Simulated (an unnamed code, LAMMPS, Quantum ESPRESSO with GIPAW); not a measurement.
# Reading the 11B spectrum of a model borate glass

The model is a borate glass of 39 atoms, B12K6O21, relaxed by DFT. Its 11B parameters were calculated by GIPAW (PBE, shifts against BF3·OEt2), field gradients by PAW.

Simulated spectrum: 11B fast MAS, 14.1 T (192.6 MHz), central transition to second order, lines broadened by 1.2 ppm; rigid lattice, with dipolar and J couplings and satellite transitions left out.

(δ (ppm), intensity): (23.0, 0.00), (22.1, 0.00), (21.2, 0.00), (20.3, 0.00), (19.4, 0.00), (18.5, 0.00), (17.6, 0.02), (16.7, 0.05), (15.7, 0.07), (14.8, 0.09), (13.9, 0.13), (13.0, 0.21), (12.1, 0.33), (11.2, 0.38), (10.3, 0.44), (9.4, 0.55), (8.5, 0.67), (7.6, 0.68), (6.7, 0.72), (5.8, 0.66), (4.9, 0.56), (3.9, 0.36), (3.0, 0.24), (2.1, 0.11), (1.2, 0.10), (0.3, 0.34), (-0.6, 0.57), (-1.5, 0.95), (-1.7, 1.00), (-2.4, 0.79), (-3.3, 0.35), (-4.2, 0.04), (-5.1, 0.02), (-6.0, 0.01), (-7.0, 0.01), (-7.9, 0.00), (-8.7, 0.00)

Well-separated maxima, weaker and overlapping ones left out (ppm: height): 6.7: 0.72, -1.7: 1.00.

```tsv
line	δ_iso (ppm)	span on the shift scale (ppm)	|C_Q| (MHz)	η_Q
1	18.0	35.8	2.82	0.42
2	13.9	21.9	2.45	0.22
3	13.7	67.5	2.12	0.91
4	12.8	80.3	2.20	0.71
5	10.2	12.5	2.26	0.24
6	9.3	26.1	2.14	0.44
7	8.8	34.8	1.99	0.57
8	8.1	14.2	2.21	0.09
9	0.6	20.0	1.00	0.80
10	-0.8	15.4	0.94	0.48
11	-1.8	7.3	0.18	0.23
12	-2.6	13.0	0.51	0.52
```

Q: Sort the B atoms by their surroundings.

In the model: B[3]: lines 1, 2, 3, 4, 5, 6, 7, 8; B[4]: lines 9, 10, 11, 12. The classes stand apart in shift or in quadrupolar coupling.

```tsv
atom	surroundings	further	mean bond (Å)	bridge angle (°)	δ_iso (ppm)
B12	B[3]	next 3 B	1.394	130	18.0
B8	B[3]	next 3 B	1.377	134	13.9
B4	B[3]	next 2 B	1.394	149	13.7
B1	B[3]	next 2 B	1.388	138	12.8
B6	B[3]	next 3 B	1.371	142	10.2
B5	B[3]	next 3 B	1.387	147	9.3
B7	B[3]	next 3 B	1.384	151	8.8
B11	B[3]	next 3 B	1.389	155	8.1
B10	B[4]	next 4 B	1.505	142	0.6
B2	B[4]	next 4 B	1.499	142	-0.8
B9	B[4]	next 4 B	1.495	137	-1.8
B3	B[4]	next 4 B	1.486	135	-2.6
```

Higher coordination shields B: the mean shift drops by 13 ppm for each further neighbour. Planar BO3 has the far larger coupling (P_Q 2.4 against 0.7 MHz), which broadens its line and pulls it towards the narrow BO4 line, the more so the weaker the magnet. Over the 8 sites of class B[3], δ_iso falls with the mean bridging angle, by 0.31 ppm for each degree (correlation -0.82; few points, so a rough guide). A cell this small, quenched at 50 K/ps, samples local units but gives no reliable shares of them. Strain and the lack of motion tend to raise the couplings of tetrahedral and modifier sites above measured ones. The response used a single k-point, (¼, ¼, ¼). In tests on three oxide cells of about 25 atoms that left errors of 1 to 3.5 ppm on Si and Al, under 1 ppm on B, Li and H and 5 to 12 ppm on O (r.m.s., against a shifted 2×2×2 mesh); other nuclei were not tested. Spans missed by up to 10 ppm on Si and Al and by tens of ppm on O, so none are given for anions. The reference line of 11B has a scatter of 0.19 ppm.

Wall times in the study that this comes from, which may hold more runs than are used here (PBE, K2B4O7, 39 atoms), on shared hosts:

| program | run | k-mesh | cutoff | hardware | wall time |
| --- | --- | --- | --- | --- | --- |
| unnamed code | SCF and fields at the nuclei | 2×2×2 | 420 eV | 4 threads of Arm Neoverse V1 | 23 s |

Each time is that of one step. Some steps read the files of earlier runs, which need not all be listed here.

[Logs are printed without paths, hosts, clocks, repeated set-up lines and the standing remarks that a program may print on its own settings, such as how far it seeks lower states.]

[Hosts, paths, dates, database ids (printed as entryN), source tags and the programs' standing remarks are cut or masked in the printed files.]

[Where a shifted k mesh is named, it is that of the shielding runs; field gradients and relaxations by the unnamed code can have run on the unshifted mesh.]

[This study's Quantum ESPRESSO runs used a patched development version (8.0dev).]
